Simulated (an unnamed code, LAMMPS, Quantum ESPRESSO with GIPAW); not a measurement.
# Melt-quench, DFT and GIPAW on a model amorphous hafnia, part 2 of 3

LAMMPS, the unnamed code and Quantum ESPRESSO with GIPAW; PBE.

So far: A classical quench; Relaxation by DFT.

## (3) Field gradients

Nuclei with spin above ½ feel the field gradient, which sets the width and offset of their lines. It is a ground-state property, so one SCF run gives it.

This step: DFT, PBE, plane waves, PAW, scalar-relativistic, field gradients; PAW set soft_1, on the relaxed atoms.

Input file input.yaml:

```yaml
crystal:
  lattice:
    - [7.73285334, -0.02881046, -0.08068213]
    - [-0.02881046, 7.41256678, 0.16734815]
    - [-0.08068213, 0.16734815, 7.8047945]
  atoms:
    - { symbol: Hf, position: [0.98649138, 0.79540518, 0.2009872] }
    - { symbol: Hf, position: [0.69371681, 0.14227109, 0.93263188] }
[... 25 atom lines left out ...]
    - { symbol: O, position: [0.6361346, 0.16039286, 0.3903429] }
    - { symbol: O, position: [0.56845027, 0.4034988, 0.90139925] }
    - { symbol: O, position: [0.25792861, 0.56619184, 0.69348977] }
    - { symbol: O, position: [0.14101329, 0.6541439, 0.38403443] }
    - { symbol: O, position: [0.88625043, 0.8503592, 0.4403891] }
    - { symbol: O, position: [0.33945407, 0.27048378, 0.5312983] }
  symmetry: { detect: false }
kpoints:
  mp_grid: { grid: [2, 2, 2] }
scf:
  occupations: { method: fixed }
hamiltonian:
  xc: pbe
  pseudopotentials: { kind: paw, frozen_core: stored, paw: { folder: soft_1 } }
output:
  forces: true
  stress: true
  efg: { quadrupole_moments_barn: { Hf: 3.365, O: -0.02558 } }
  write_density: true
  write_potential: true
  elf: true
  volumetric_format: npy
```

Started as:

```bash
> dft run input.yaml --threads 4 --pin off --max-ram 16384MiB --backend cpu --events-out ev --progress --plain --runs-dir out
```

The log of the run:

```text
[... set-up, SCF cycles and energies left out ...]
--- PAW observables at the nuclei: V_zz in 10²¹ V/m², potentials from the cell's mean, atoms counted from 1 ---
  atom   1  Hf V_zz =   +27.778998   η = 0.4852   by run symmetry: not_imposed   C_q = +2260.2476 MHz
            electrostatic potential = -14181.103234 V   contact ρ = none
  atom   2  Hf V_zz =   +24.557215   η = 0.4440   by run symmetry: not_imposed   C_q = +1998.1061 MHz
            electrostatic potential = -14181.523738 V   contact ρ = none
  atom   3  Hf V_zz =   -50.073648   η = 0.8858   by run symmetry: not_imposed   C_q = -4074.2593 MHz
            electrostatic potential = -14180.672862 V   contact ρ = none
  atom   4  Hf V_zz =   +20.405542   η = 0.3734   by run symmetry: not_imposed   C_q = +1660.3038 MHz
            electrostatic potential = -14181.274215 V   contact ρ = none
  atom   5  Hf V_zz =   -37.172141   η = 0.6480   by run symmetry: not_imposed   C_q = -3024.5238 MHz
            electrostatic potential = -14180.978643 V   contact ρ = none
  atom   6  Hf V_zz =   +32.615019   η = 0.5807   by run symmetry: not_imposed   C_q = +2653.7320 MHz
            electrostatic potential = -14181.000906 V   contact ρ = none
  atom   7  Hf V_zz =   +19.906189   η = 0.7845   by run symmetry: not_imposed   C_q = +1619.6738 MHz
            electrostatic potential = -14180.918404 V   contact ρ = none
  atom   8  Hf V_zz =   -25.930571   η = 0.5844   by run symmetry: not_imposed   C_q = -2109.8496 MHz
            electrostatic potential = -14181.173317 V   contact ρ = none
  atom   9  Hf V_zz =   +22.895540   η = 0.9121   by run symmetry: not_imposed   C_q = +1862.9034 MHz
            electrostatic potential = -14181.001610 V   contact ρ = none
  atom  10  Hf V_zz =   +29.661293   η = 0.5517   by run symmetry: not_imposed   C_q = +2413.4012 MHz
            electrostatic potential = -14180.965504 V   contact ρ = none
  atom  11  Hf V_zz =   -20.753433   η = 0.8134   by run symmetry: not_imposed   C_q = -1688.6101 MHz
            electrostatic potential = -14181.127134 V   contact ρ = none
  atom  12  O  V_zz =    +1.626838   η = 0.1408   by run symmetry: not_imposed   C_q = -1.0062 MHz
            electrostatic potential = -627.443410 V   contact ρ = none
  atom  13  O  V_zz =    +1.911267   η = 0.9712   by run symmetry: not_imposed   C_q = -1.1822 MHz
            electrostatic potential = -627.561034 V   contact ρ = none
  atom  14  O  V_zz =    -1.853958   η = 0.5862   by run symmetry: not_imposed   C_q = +1.1467 MHz
            electrostatic potential = -627.180040 V   contact ρ = none
  atom  15  O  V_zz =    +2.633525   η = 0.5675   by run symmetry: not_imposed   C_q = -1.6289 MHz
            electrostatic potential = -627.352119 V   contact ρ = none
  atom  16  O  V_zz =    -3.322307   η = 0.6586   by run symmetry: not_imposed   C_q = +2.0549 MHz
            electrostatic potential = -627.052104 V   contact ρ = none
  atom  17  O  V_zz =    +2.551990   η = 0.5779   by run symmetry: not_imposed   C_q = -1.5785 MHz
            electrostatic potential = -627.156314 V   contact ρ = none
  atom  18  O  V_zz =    -2.237430   η = 0.8497   by run symmetry: not_imposed   C_q = +1.3839 MHz
            electrostatic potential = -627.189040 V   contact ρ = none
  atom  19  O  V_zz =    +2.783894   η = 0.4192   by run symmetry: not_imposed   C_q = -1.7219 MHz
            electrostatic potential = -627.398346 V   contact ρ = none
  atom  20  O  V_zz =    -3.710776   η = 0.4684   by run symmetry: not_imposed   C_q = +2.2952 MHz
            electrostatic potential = -627.037816 V   contact ρ = none
  atom  21  O  V_zz =    -2.432549   η = 0.5781   by run symmetry: not_imposed   C_q = +1.5046 MHz
            electrostatic potential = -626.587146 V   contact ρ = none
  atom  22  O  V_zz =    +1.795224   η = 0.8282   by run symmetry: not_imposed   C_q = -1.1104 MHz
            electrostatic potential = -626.868964 V   contact ρ = none
  atom  23  O  V_zz =    -3.727571   η = 0.6057   by run symmetry: not_imposed   C_q = +2.3056 MHz
            electrostatic potential = -627.455596 V   contact ρ = none
  atom  24  O  V_zz =    +1.215071   η = 0.9945   by run symmetry: not_imposed   C_q = -0.7515 MHz
            electrostatic potential = -627.857726 V   contact ρ = none
  atom  25  O  V_zz =    +1.079232   η = 0.9950   by run symmetry: not_imposed   C_q = -0.6675 MHz
            electrostatic potential = -627.234394 V   contact ρ = none
  atom  26  O  V_zz =    -3.863585   η = 0.5871   by run symmetry: not_imposed   C_q = +2.3897 MHz
            electrostatic potential = -627.351749 V   contact ρ = none
  atom  27  O  V_zz =    -2.932192   η = 0.3044   by run symmetry: not_imposed   C_q = +1.8136 MHz
            electrostatic potential = -627.446919 V   contact ρ = none
  atom  28  O  V_zz =    -4.501449   η = 0.5298   by run symmetry: not_imposed   C_q = +2.7842 MHz
            electrostatic potential = -626.921902 V   contact ρ = none
  atom  29  O  V_zz =    +2.828505   η = 0.2591   by run symmetry: not_imposed   C_q = -1.7495 MHz
            electrostatic potential = -627.242227 V   contact ρ = none
  atom  30  O  V_zz =    -2.570705   η = 0.4262   by run symmetry: not_imposed   C_q = +1.5900 MHz
            electrostatic potential = -626.923724 V   contact ρ = none
  atom  31  O  V_zz =    -2.705408   η = 0.1826   by run symmetry: not_imposed   C_q = +1.6734 MHz
            electrostatic potential = -626.922220 V   contact ρ = none
  atom  32  O  V_zz =    -2.198245   η = 0.3885   by run symmetry: not_imposed   C_q = +1.3597 MHz
            electrostatic potential = -627.177435 V   contact ρ = none
  atom  33  O  V_zz =    -3.377497   η = 0.7506   by run symmetry: not_imposed   C_q = +2.0891 MHz
            electrostatic potential = -627.526018 V   contact ρ = none
--- Band table (eV; the first three rows and the last of 8) ---
[...]
```

Elapsed: 43 s, on 4 threads of Arm Neoverse V1, shared host; peak memory 2.4 GiB; 2.9 min of CPU time.

The largest coupling is 4074.3 MHz, on Hf3 (Hf[6]).

ELF in the ac plane at fractional y = 0.149, with atoms of Hf and O within 0.2 Å of it. It is the smooth field of the valence electrons, not physical close to the nuclei.

Values, 12 rows by 16 columns, each cell a mean:
```
0.03 0.28 0.64 0.73 0.57 0.18 0.16 0.33 0.22 0.36 0.82 0.85 0.71 0.19 0.14 0.09
0.06 0.36 0.72 0.79 0.72 0.32 0.06 0.09 0.10 0.25 0.66 0.71 0.48 0.23 0.25 0.12
0.10 0.19 0.26 0.41 0.40 0.14 0.06 0.26 0.38 0.19 0.11 0.24 0.56 0.74 0.75 0.40
0.54 0.76 0.62 0.18 0.05 0.06 0.04 0.12 0.28 0.20 0.09 0.48 0.79 0.69 0.77 0.36
0.63 0.80 0.66 0.21 0.23 0.45 0.32 0.08 0.04 0.05 0.05 0.20 0.54 0.69 0.55 0.20
0.25 0.34 0.20 0.11 0.45 0.68 0.59 0.17 0.09 0.36 0.44 0.28 0.12 0.14 0.11 0.10
0.75 0.75 0.65 0.20 0.17 0.30 0.23 0.10 0.44 0.77 0.72 0.75 0.39 0.07 0.11 0.51
0.76 0.66 0.76 0.27 0.52 0.74 0.66 0.26 0.50 0.77 0.61 0.77 0.38 0.07 0.12 0.61
0.64 0.66 0.41 0.21 0.73 0.85 0.82 0.38 0.17 0.49 0.64 0.51 0.15 0.05 0.07 0.31
0.06 0.06 0.07 0.09 0.31 0.51 0.40 0.36 0.39 0.17 0.06 0.07 0.18 0.34 0.33 0.15
0.07 0.02 0.08 0.10 0.06 0.18 0.60 0.79 0.80 0.58 0.11 0.09 0.37 0.67 0.71 0.49
0.06 0.03 0.11 0.16 0.11 0.17 0.61 0.78 0.76 0.36 0.44 0.54 0.32 0.43 0.64 0.44
```
Columns run along a (7.7 Å), rows up along c (7.8 Å). Atoms in or near the plane, at fractional coordinates: Hf at (0.69, 0.93), Hf at (0.34, 0.30), O at (0.07, 0.38), O at (0.64, 0.39).

Electrostatic potential energy in the ac plane at fractional y = 0.149, with atoms of Hf and O within 0.2 Å of it. With pseudopotentials it is smooth inside the atoms' cores, unlike the true potential.

Ten even steps from '_' (-23 eV) to '@' (17 eV), each cell a mean:
```
@@@@@@@@%%%%%%%%@@@@@@%%**....::....++%%@@@@
@@@@@@%%++++%%%%@@@@@@%%**....--....++%%@@@@
@@@@@@##--==##%%@@@@@@%%**::______::**%%@@@@
%%%%%%%%****%%@@@@@@@@@@%%++--::--++##%%@@@@
##****####%%@@@@@@@@@@@@%%%%##**##**==++%%%%
==::::--**%%@@@@@@@@@@@@@@@@%%%%%%::____++##
..______==##%%@@@@@@@@@@@@@@@@@@%%::____++**
____..__--##%%@@@@@@@@@@@@@@@@@@@@**--==##++
..____..==##@@@@@@@@@@@@@@@@@@@@@@@@%%%%%%**
==::::==**%%@@@@@@@@@@@@@@@@@@@@@@@@@@@@%%##
##****##%%%%%%%%@@@@@@@@@@@@%%%%@@@@@@@@%%%%
##++**%%%%%%%%####%%%%@@%%==--**%%%%%%%%%%%%
::__..++%%##++====**##%%++____..##%%%%%%%%%%
..____==##++..____::**%%==____..##%%####%%##
--..::**##::__::..__==####::::++%%######%%%%
%%##%%%%**::__--::__==##@@%%%%@@%%%%####%%@@
@@@@@@@@##--______..++%%@@@@@@@@@@%%%%%%%%@@
@@@@@@@@%%**--::--++##%%@@@@@@@@@@@@@@@@@@@@
@@@@@@@@@@%%##**##**++**%%@@@@@@@@@@@@@@@@@@
@@@@@@@@@@@@%%%%%%++..::**%%%%##%%%%%%%%@@@@
@@@@@@@@@@@@@@@@@@++..::**##++==++##%%%%@@@@
@@@@@@@@@@@@@@@@@@%%****##==..____--##%%@@@@
```
Columns run along a (7.7 Å; values clipped at the 3rd and 97th percentile), rows up along c (7.8 Å). Atoms in or near the plane, at fractional coordinates: Hf at (0.69, 0.93), Hf at (0.34, 0.30), O at (0.07, 0.38), O at (0.64, 0.39).

## (4) Ground state in pw.x

The magnetic response is built on the occupied wave functions of its own program, converged tightly since errors pass straight into the currents.

A patched development version of Quantum ESPRESSO. The PAW files were made with ld1.x from the pslibrary 1.0.0 recipes, with GIPAW reconstruction switched on.

Input file run_scf.py:

```
from ase import Atoms
from ase.calculators.espresso import Espresso, EspressoProfile

atoms = Atoms(
    ['Hf', 'Hf', 'Hf', 'Hf', 'Hf', 'Hf', 'Hf', 'Hf', 'Hf', 'Hf', 'Hf', 'O', 'O', 'O', 'O', 'O', 'O', 'O', 'O', 'O', 'O', 'O', 'O', 'O', 'O', 'O', 'O', 'O', 'O', 'O', 'O', 'O', 'O'],
    cell=[
        [7.73285334, -0.02881046, -0.08068213],
        [-0.02881046, 7.41256678, 0.16734815],
        [-0.08068213, 0.16734815, 7.80479450],
    ],
    scaled_positions=[
        [0.98649138, 0.79540518, 0.20098720],
        [0.69371681, 0.14227109, 0.93263188],
        [0.34300907, 0.14868308, 0.29684083],
        [0.66889493, 0.93787277, 0.56571639],
        [0.35943181, 0.54494018, 0.45321087],
        [0.69250440, 0.63794208, 0.97008603],
        [0.30132155, 0.47751278, 0.94802919],
        [0.08646397, 0.20199878, 0.64589077],
        [0.30681110, 0.94511019, 0.92437689],
        [0.01609226, 0.69221681, 0.62619127],
        [0.84733541, 0.31499753, 0.32321201],
        [0.51738558, -0.00700917, 0.76760098],
        [0.47952376, 0.09075556, 0.08278541],
        [0.14828985, 0.92948964, 0.70307856],
        [0.79070942, 0.89076288, 0.04395027],
        [0.77918507, 0.71648200, 0.73573436],
        [0.20949690, 0.22929029, 0.87876049],
        [0.19043400, 0.96396462, 0.16111245],
        [0.50265737, 0.76819728, 0.45123888],
        [0.80512845, 0.56917733, 0.20772540],
        [0.34380418, 0.40832143, 0.21343014],
        [0.44940653, 0.71368309, 0.99489018],
        [0.93698765, 0.42874466, 0.56699522],
        [0.86646080, 0.25628610, 0.08130226],
        [0.10171680, 0.65974792, 0.98769472],
        [0.06575673, 0.17456926, 0.37868070],
        [0.83732295, 0.11250226, 0.71313988],
        [0.63613460, 0.16039286, 0.39034290],
        [0.56845027, 0.40349880, 0.90139925],
        [0.25792861, 0.56619184, 0.69348977],
        [0.14101329, 0.65414390, 0.38403443],
        [0.88625043, 0.85035920, 0.44038910],
        [0.33945407, 0.27048378, 0.53129830],
    ],
    pbc=True,
)
atoms.calc = Espresso(
    profile=EspressoProfile(command='mpirun -np 4 pw.x -nk 2', pseudo_dir='./'),
    pseudopotentials={
        'Hf': 'Hf.pbe-spn-kjpaw_psl.1.0.0-gipaw.UPF',
        'O': 'O.pbe-n-kjpaw_psl.1.0.0-gipaw.UPF',
    },
    input_data={
        'control': {'calculation': 'scf', 'prefix': 'x', 'outdir': './tmp/'},
        'system': {'ecutwfc': 50, 'ecutrho': 330, 'nbnd': 132, 'nosym': True},
        'electrons': {'conv_thr': 1.0e-09, 'mixing_beta': 0.7, 'electron_maxstep': 100},
    },
    kpts=(2, 2, 2),
    koffset=(1, 1, 1),
)
print('energy', atoms.get_potential_energy(), 'eV')
```

Started as:

```bash
> python run_scf.py
```

The log of the run:

```text
Warning: card &CELL ignored
Warning: card &FCP ignored
Warning: card &RISM ignored

     bravais-lattice index     =            0
     lattice parameter (alat)  =      14.6139  a.u.
     unit-cell volume          =    3017.1978 (a.u.)^3
     number of atoms/cell      =           33
     number of atomic types    =            2
     number of electrons       =       264.00
     number of Kohn-Sham states=          132
     kinetic-energy cutoff     =      50.0000  Ry
     charge density cutoff     =     330.0000  Ry
     scf convergence threshold =      1.0E-09
     mixing beta               =       0.7000
     number of iterations used =            8  plain     mixing
     Exchange-correlation= SLA-PW-PBX-PBC
                           (   1   4   3   4   0   0   0)
[...]
Hf               12.00   178.49000     Hf( 1.00)
     O                 6.00    15.99900     O ( 1.00)

     No symmetry found
[...]
number of k points=     4
[...]
Dense  grid:   305525 G-vectors     FFT dimensions: (  90,  81,  90)

     Smooth grid:   144137 G-vectors     FFT dimensions: (  72,  64,  72)

     Initial potential from superposition of free atoms

     starting charge     263.9787, renormalised to     264.0000
     Starting wfcs are  198 randomized atomic wfcs

     Self-consistent Calculation

     iteration #  1     ecut=    50.00 Ry     beta= 0.70
     Davidson diagonalization with overlap
     ethr =  1.00E-02,  avg # of iterations =  1.0

     total energy              =   -8572.28005262 Ry
     estimated scf accuracy    <      13.65418016 Ry

     iteration #  2     ecut=    50.00 Ry     beta= 0.70
     Davidson diagonalization with overlap
     ethr =  5.17E-03,  avg # of iterations =  6.0

     total energy              =   -8577.61775291 Ry
     estimated scf accuracy    <      18.15292306 Ry

     iteration #  3     ecut=    50.00 Ry     beta= 0.70
     Davidson diagonalization with overlap
     ethr =  5.17E-03,  avg # of iterations =  2.0

     total energy              =   -8577.41642234 Ry
     estimated scf accuracy    <       3.22138055 Ry

     iteration #  4     ecut=    50.00 Ry     beta= 0.70
     Davidson diagonalization with overlap
     ethr =  1.22E-03,  avg # of iterations =  6.0

     total energy              =   -8580.26083396 Ry
     estimated scf accuracy    <       2.53924775 Ry

     iteration #  5     ecut=    50.00 Ry     beta= 0.70
     Davidson diagonalization with overlap
     ethr =  9.62E-04,  avg # of iterations =  1.0

     total energy              =   -8579.92689500 Ry
     estimated scf accuracy    <       1.16977393 Ry

     iteration #  6     ecut=    50.00 Ry     beta= 0.70
     Davidson diagonalization with overlap
     ethr =  4.43E-04,  avg # of iterations =  2.0

     total energy              =   -8580.07649544 Ry
     estimated scf accuracy    <       0.25449587 Ry

[...]
total energy              =   -8580.15731486 Ry
[...]
iteration # 28     ecut=    50.00 Ry     beta= 0.70
     Davidson diagonalization with overlap
     ethr =  1.51E-12,  avg # of iterations =  2.0

     total energy              =   -8580.15731486 Ry
     estimated scf accuracy    <          3.4E-09 Ry

     iteration # 29     ecut=    50.00 Ry     beta= 0.70
     Davidson diagonalization with overlap
     ethr =  1.30E-12,  avg # of iterations =  2.0

     total energy              =   -8580.15731486 Ry
     estimated scf accuracy    <          1.5E-09 Ry

     iteration # 30     ecut=    50.00 Ry     beta= 0.70
     Davidson diagonalization with overlap
     ethr =  5.76E-13,  avg # of iterations =  6.8

     End of self-consistent calculation
     [one-electron energies left out]

!    total energy              =   -8580.15731486 Ry
     total all-electron energy =   -335043.169911 Ry
     estimated scf accuracy    <          4.3E-10 Ry

     The total energy is the sum of the following terms:
     one-electron contribution =    -589.48888963 Ry
     hartree contribution      =     442.89548431 Ry
     xc contribution           =    -621.17757284 Ry
     ewald contribution        =   -1285.26280050 Ry
     one-center paw contrib.   =   -6527.12353620 Ry

     convergence has been achieved in  30 iterations
[...]
JOB DONE.
```

[end of part 2 of 3]

[Banner, clock, file and message-heading lines were taken out of the pw.x and gipaw.x logs.]

[Logs are printed without paths, hosts, clocks, repeated set-up lines and the standing remarks that a program may print on its own settings, such as how far it seeks lower states.]

[Hosts, paths, dates, database ids (printed as entryN), source tags and the programs' standing remarks are cut or masked in the printed files.]

[Where a shifted k mesh is named, it is that of the shielding runs; field gradients and relaxations by the unnamed code can have run on the unshifted mesh.]

[This study's Quantum ESPRESSO runs used a patched development version (8.0dev).]
